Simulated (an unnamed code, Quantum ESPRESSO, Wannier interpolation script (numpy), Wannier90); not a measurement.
# free-standing square Nb monolayer, spacing 2.603 A: spin Hall conductivity from Wannier functions, part 2 of 3

How well does free-standing square Nb monolayer, spacing 2.603 A turn a charge current into a spin current?

Quantum ESPRESSO and Wannier90; PBE, plane waves, spinors with spin–orbit coupling; Wannier interpolation.

So far. Step 2 (Self-consistent run): The moments are lost. Step 6 (Another try): Wannier90 stops at any keyword that it doesn't know. The line has to be spelt as in its list of keywords or removed.

## 8. Check of the interpolation

Level of this step: PBE plane-wave DFT on spinors with spin-orbit coupling, PseudoDojo norm-conserving fully relativistic potentials; Wannier interpolation (Wannier90).

Before any sum the model is held against the path.

The input, w.win:

```
(the same file with)
geninterp = true
```

Launch:

```
OMP_NUM_THREADS=1 postw90.x w > geninterp.out
```

Log:

```text
[excerpt: banners, tables of k-points and intermediate centres left out]
                                    SYSTEM
                                    ------
                              Lattice Vectors (Ang)
                    a_1     2.603000   0.000000   0.000000
                    a_2     0.000000   2.603000   0.000000
                    a_3     0.000000   0.000000  14.000000
                   Unit Cell Volume:      94.85853  (Ang^3)
                        Reciprocal-Space Vectors (Ang^-1)
                    b_1     2.413825   0.000000   0.000000
                    b_2     0.000000   2.413825   0.000000
                    b_3     0.000000   0.000000   0.448799
 *----------------------------------------------------------------------------*
 |   Site       Fractional Coordinate          Cartesian Coordinate (Ang)     |
 +----------------------------------------------------------------------------+
 | nb   1   0.00000   0.00000   0.50000   |    0.00000   0.00000   7.00000    |
 *----------------------------------------------------------------------------*
 *-------------------------------- POSTW90 -----------------------------------*
 |  Number of Wannier Functions               :                18             |
 |  Number of electrons per state             :                 1             |
 |  Scissor shift applied to conduction bands :             0.000             |
 |  Number of valence bands                   :       not defined             |
 |  Fermi energy (eV)                         :             0.000             |
 |  Output verbosity (1=low, 5=high)          :                 1             |
 |  Timing Level (1=low, 5=high)              :                 1             |
 |  Optimisation (0=memory, 3=speed)          :                 3             |
[... cut ...]
 *----------------------------------------------------------------------------*
 *----------------------------------------------------------------------------*
 *------------------------Generic Band Interpolation--------------------------*
 |  Compute Properties at given k-points      :                 T             |
 |  Calculate band gradients                  :                 F             |
 |  Write data into a single file             :                 T             |
 *----------------------------------------------------------------------------*
 *---------------------------------- K-MESH ----------------------------------*
 +----------------------------------------------------------------------------+
 |                    Distance to Nearest-Neighbour Shells                    |
 |                    ------------------------------------                    |
 |          Shell             Distance (Ang^-1)          Multiplicity         |
 |          -----             -----------------          ------------         |
 +----------------------------------------------------------------------------+
 | The b-vectors are chosen automatically                                     |
 | The following shells are used:                       1,  2                 |
 +----------------------------------------------------------------------------+
 |                        Shell   # Nearest-Neighbours                        |
 |                        -----   --------------------                        |
 |                          1               2                                 |
 |                          2               4                                 |
 +----------------------------------------------------------------------------+
 | Completeness relation is fully satisfied [Eq. (B1), PRB 56, 12847 (1997)]  |
 +----------------------------------------------------------------------------+
 |                  b_k Vectors (Ang^-1) and Weights (Ang^2)                  |
 |                  ----------------------------------------                  |
 |            No.         b_k(x)      b_k(y)      b_k(z)        w_b           |
 |            ---        --------------------------------     --------        |
 +----------------------------------------------------------------------------+
 |                           b_k Directions (Ang^-1)                          |
 |                           -----------------------                          |
 |            No.           x           y           z                         |
 |            ---        --------------------------------                     |
 +----------------------------------------------------------------------------+
 Reading restart information from file w.chk :
 written on   at 19:48:07 ... done
 *---------------------------------------------------------------------------*
 |                      Generic Band Interpolation routines                  |
 *---------------------------------------------------------------------------*
 |                                All done.                                  |
 *---------------------------------------------------------------------------*
 All done: postw90 exiting
```

Wannier model against the run's bands. Electronic bands along the path, in eV, zero at the Fermi level; # counts the bands kept:

| point | #3 | #4 | #5 | #6 | #7 | #8 | #9 | #10 |
| --- | --- | --- | --- | --- | --- | --- | --- | --- |
| Γ | -2.96 | -2.96 | -1.16 | -1.16 | 0.56 | 0.56 | 3.82 | 3.82 |
| halfway | -0.82 | -0.82 | -0.70 | -0.70 | 0.22 | 0.22 | 3.78 | 3.78 |
| X | -1.92 | -1.92 | 1.31 | 1.31 | 2.24 | 2.24 | 2.93 | 2.93 |
| halfway | -1.55 | -1.55 | 1.18 | 1.18 | 1.56 | 1.56 | 2.20 | 2.20 |
| M | -0.70 | -0.70 | -0.64 | -0.64 | 2.83 | 2.83 | 8.64 | 8.64 |
| halfway | -0.58 | -0.58 | 0.73 | 0.73 | 0.81 | 0.81 | 1.17 | 1.17 |
| Γ | -2.96 | -2.96 | -1.16 | -1.16 | 0.56 | 0.56 | 3.82 | 3.82 |

The same for DFT:

| point | #3 | #4 | #5 | #6 | #7 | #8 | #9 | #10 |
| --- | --- | --- | --- | --- | --- | --- | --- | --- |
| Γ | -2.96 | -2.96 | -1.16 | -1.16 | 0.56 | 0.56 | 3.67 | 3.67 |
| X | -1.90 | -1.90 | 1.32 | 1.32 | 2.24 | 2.24 | 2.64 | 2.64 |
| M | -0.64 | -0.64 | -0.58 | -0.58 | 2.88 | 2.88 | 8.42 | 8.42 |
| Γ | -2.96 | -2.96 | -1.16 | -1.16 | 0.56 | 0.56 | 3.67 | 3.67 |

This step gave:

```yaml
miss_along_the_path_near_the_fermi_energy_r_m_s: 0.0307 eV
miss_along_the_path_near_the_fermi_energy_largest: 0.0812 eV
```

## 9. Sums over the zone

The spin Berry curvature peaks sharply where spin–orbit coupling splits states near the Fermi energy, so the sum is repeated on finer meshes, and a temperature smooths the occupation step.

A script takes Wannier90's subspace and gauge as they are, with no iterations of its own, and reads the exact spin matrices. Pairs of states closer than 0.02 eV are damped in the spin and orbital sums (the key broadening serves the optics alone). Meshes are rounded to multiples of the Wannier mesh, and the results are averaged over the point group, which imposes its zeros and equalities. The cell holds 14.0 Å along the normal, vacuum included. Logs give S/cm of that cell; tables and results give the sheet's conductance, and components with a current or field along the normal have no meaning. The axis is that of the majority spin, which the programs print as a positive magnetization.

The input, berry.in:

```
seed = w
model = wannier90
reduce_mesh = true
fermi_energy = -0.02768
temperature = 300
threads = 2
electrons = 5
meshes = 65 65 1  135 135 1  200 200 1
outer_window = -4.39 28.25
frozen_window = -4.39 2.97
broadening = 0.05
```

Launch:

```
python berry.py berry.in
```

Log:

```text
Wannier interpolation of Berry-phase quantities

 bands 81, functions 18, k-points 25 (5 5 1), neighbours 6
 states in the outer window: 62 to 80; frozen: 8 to 12
 subspace: Omega_I = 22.1262 A^2 [...]; least singular value of the projections 2.73e-02; [...]; share on the trial orbitals 0.9260
 total spread 36.8778 A^2
   n      centre (A)                     spread (A^2)
   1    0.0000    0.0000    7.0000     2.8624
   2    0.0000    0.0000    7.0000     2.8624
   3    0.0000    0.0000    7.0000     2.9349
   4    0.0000    0.0000    7.0000     2.9350
   5    0.0000    0.0000    7.0000     3.2477
   6    0.0000    0.0000    7.0000     3.2477
[...]
sums are averaged over 32 operations of the point group (16 with time reversal)
 Fermi level of the model for 5 electrons at 300 K: -0.0988 eV (-71 meV from the typed one)
 model ready after 2 s

 anomalous Hall conductivity at the Fermi level (S/cm)
   mesh            T = 0: yz          zx          xy    |  T: yz          zx          xy       seconds   points summed
   65   65    1          0.0         0.0         0.0  |         0.0         0.0         0.0       1.7      4225
  135  135    1          0.0         0.0         0.0  |         0.0         0.0         0.0       1.4      2625
  200  200    1          0.0         0.0         0.0  |         0.0         0.0         0.0       3.8      5775
 mesh 65 65 1: spin Hall z:xy x:yz y:zx     -38.0      10.7       9.1; orbital    1257.0    -417.0     858.3; Nernst   0.000   0.000   0.000
 mesh 135 135 1: spin Hall z:xy x:yz y:zx     -38.0      10.8       9.1; orbital    1256.8    -417.2     861.0; Nernst   0.000   0.000   0.000
 mesh 200 200 1: spin Hall z:xy x:yz y:zx     -37.9      10.8       9.1; orbital    1256.6    -417.3     860.6; Nernst   0.000   0.000   0.000
 largest part removed by the averaging on the shifted mesh 65 65 1 (noise of model and mesh): ahc 0, shc 0, ohc 3

 at the Fermi level, T = 300 K: states below 5.000, density of states 1.675 /eV a cell
[...]
plasma energies xx yy zz (eV):    4.982    4.982    0.000
[...]
spin Hall conductivity ((hbar/e) S/cm); rows current, columns field
   x         0.0        0.0        0.0
             0.0        0.0       10.8
             0.0       -9.1        0.0
   y         0.0        0.0      -10.8
             0.0        0.0        0.0
             9.1        0.0        0.0
   z         0.0      -37.9        0.0
            37.9        0.0        0.0
             0.0        0.0        0.0
 orbital (atom-centred) Hall conductivity ((hbar/e) S/cm); rows current, columns field
   x         0.0        0.0        0.0
             0.0        0.0     -417.3
             0.0     -860.6        0.0
   y         0.0        0.0      417.3
             0.0        0.0        0.0
           860.6        0.0        0.0
   z         0.0     1256.6        0.0
         -1256.6        0.0        0.0
             0.0        0.0        0.0
[...]
done after 9 s
```

Elapsed: 9.3 s, on 2 threads; peak memory 0.13 GiB; 15 s of CPU time.

Counting electrons on the dense mesh moves the Fermi energy by -71 meV from the typed one; the mesh and smearing of the self-consistent run and the miss of the model all enter. All sums of the script use the moved value.

The model follows the run's bands within 1.5 eV of the Fermi energy to 31 meV r.m.s. and 81 meV at worst, inside the 50 and 400 meV that were set as limits.

On the meshes from coarse to fine the spin Hall component z:xy at 300 K reads -0.137, -0.137 and -0.137 (hbar/e) e²/h. The last step changes it by under 1 %, so at the Fermi energy the sum has settled for this model.

T = 300 K, mesh [200, 200, 1]. Table of spin Hall conductivity, z:xy by shift of the Fermi energy, zero at the neutral filling:

shift of the Fermi energy (eV), spin Hall conductivity, z:xy ((hbar/e) e²/h) and a bar from the least value:
```
    -1.50      0.026 #############################
    -1.40      0.042 ##############################
    -1.35      0.045 ##############################
    -1.25      0.050 ##############################
    -1.20      0.048 ##############################
    -1.10     -0.020 ############################
    -1.00     -0.064 ###########################
    -0.95     -0.077 ##########################
    -0.85     -0.105 #########################
    -0.75     -0.162 ########################
    -0.70     -0.244 #####################
    -0.60     -0.787 ######
    -0.55     -0.855 ####
    -0.45     -0.976 
    -0.35     -0.370 ##################
    -0.30     -0.032 ############################
    -0.20     -0.009 ############################
    -0.10     -0.040 ###########################
    -0.05     -0.121 #########################
     0.00     -0.137 #########################
     0.05     -0.130 #########################
     0.10     -0.120 #########################
     0.20     -0.098 ##########################
     0.30     -0.085 ##########################
     0.35     -0.080 ##########################
     0.45     -0.075 ##########################
     0.55     -0.076 ##########################
     0.60     -0.079 ##########################
     0.70     -0.091 ##########################
     0.75     -0.093 ##########################
     0.85     -0.092 ##########################
     0.95     -0.083 ##########################
     1.00     -0.069 ###########################
     1.10     -0.200 #######################
     1.20     -0.356 ##################
     1.25     -0.317 ###################
     1.35     -0.483 ##############
     1.40     -0.861 ###
     1.50     -0.332 ###################
```

The orbital current is built from atom-centred L of all projected shells; its size, and at times its sign, hang on that choice and on the model.

T = 300 K, mesh [200, 200, 1]. The orbital Hall conductivity, z:xy by shift of the Fermi energy, zero at the neutral filling:

shift of the Fermi energy (eV), orbital Hall conductivity, z:xy ((hbar/e) e²/h) and a bar from the least value:
```
    -1.50       1.49 
    -1.40       1.60 #
    -1.35       1.69 #
    -1.25       1.88 ###
    -1.20       1.94 ###
    -1.10       2.34 ######
    -1.00       2.68 #########
    -0.95       2.81 ##########
    -0.85       3.09 ############
    -0.75       3.47 ##############
    -0.70       3.80 #################
    -0.60       5.10 ##########################
    -0.55       5.45 #############################
    -0.45       5.59 ##############################
    -0.35       5.34 ############################
    -0.30       5.05 ##########################
    -0.20       4.74 ########################
    -0.10       4.67 #######################
    -0.05       4.62 #######################
     0.00       4.54 ######################
     0.05       4.45 ######################
     0.10       4.34 #####################
     0.20       4.07 ###################
     0.30       3.87 #################
     0.35       3.80 #################
     0.45       3.70 ################
     0.55       3.64 ################
     0.60       3.61 ###############
     0.70       3.47 ##############
     0.75       3.29 #############
     0.85       2.97 ###########
     0.95       2.69 #########
     1.00       2.43 #######
     1.10       1.76 ##
     1.20       1.51 
     1.25       1.78 ##
     1.35       2.07 ####
     1.40       2.14 #####
     1.50       2.82 ##########
```

[end of part 2 of 3]

[Logs and program files are shortened in this print: banners, set-up blocks, solver, clock and traceback lines can be left out without a mark of their own.]

[Logs are printed without paths, hosts, clocks, repeated set-up lines and the standing remarks that a program may print on its own settings, such as how far it seeks lower states.]

[Hosts, paths, dates, database ids (printed as entryN), source tags and the programs' standing remarks are cut or masked in the printed files.]

[Where a cell is said to come from a database of computed structures, the database is the Materials Project.]

[Lattice constants of own cells that a recipe calls measured were typed without a cited source.]

[This study's Quantum ESPRESSO runs used version 7.5.]
